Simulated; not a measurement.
Records of electronic-structure calculations.

## Ga2SSe bilayer (AA') in a perpendicular field

The cell holds 8 atoms: 2 Se, 4 Ga and 2 S. Cell: a = 3.681 Å, b = 3.681 Å, c = 30.581 Å, α = 90.0°, β = 90.0°, γ = 120.0°. Regions: layer 1: Ga2SSe, 4 atoms (1 Se, 2 Ga and 1 S); layer 2: Ga2SSe, 4 atoms (1 Se, 2 Ga and 1 S). Vacuum lies along c.

```
method                                                  : plane-wave DFT, PBE-D3(BJ), built-in PAW (and 4 further levels or steps)
program                                                 : unnamed code
settings of one run                                     : cutoff 420 eV, 18×18×1 k-mesh, smearing width 0.05 eV, 2 layers, stack Ga2SSe bilayer (AA'), PAW set soft 2
cost                                                    : 11 runs, 17 min in all on 4 threads of Arm Neoverse V2, shared host (the runs of this entry)
notes                                                   : The program’s warnings: xc potential rough in thin density. Semilocal functionals give gaps that are too small, and excitons are not included. The field series itself is without spin-orbit coupling.
gap without field                                       : 1.72 eV
ionisation energy, upper face                           : 5.94 eV
electron affinity, upper face                           : 4.22 eV
step between the vacuum levels                          : 0.494 eV
equivalent conductor thickness, atoms held              : 13.1 Å
largest split over 2k that stays linear in k at 0.1 V/Å : 0.734 eV Å
```

The induced dipole equals that of a perfect conductor 13.12 Å thick, while the outer atoms lie 12.58 Å apart; an out-of-plane ε follows only once a thickness t is chosen, by 1 − 1/ε = 13.12 Å / t. The two faces differ: the vacuum level above lies 0.49 eV higher than the one below.

[Logs are printed without paths, hosts, clocks, repeated set-up lines and the standing remarks that a program may print on its own settings, such as how far it seeks lower states.]

[Hosts, paths, dates, database ids (printed as entryN), source tags and the programs' standing remarks are cut or masked in the printed files.]

[Maps of the electrostatic potential energy from the program leave out the sawtooth potential of an applied field or a dipole correction, so their vacuum need not be flat; planar profiles and work functions include it.]
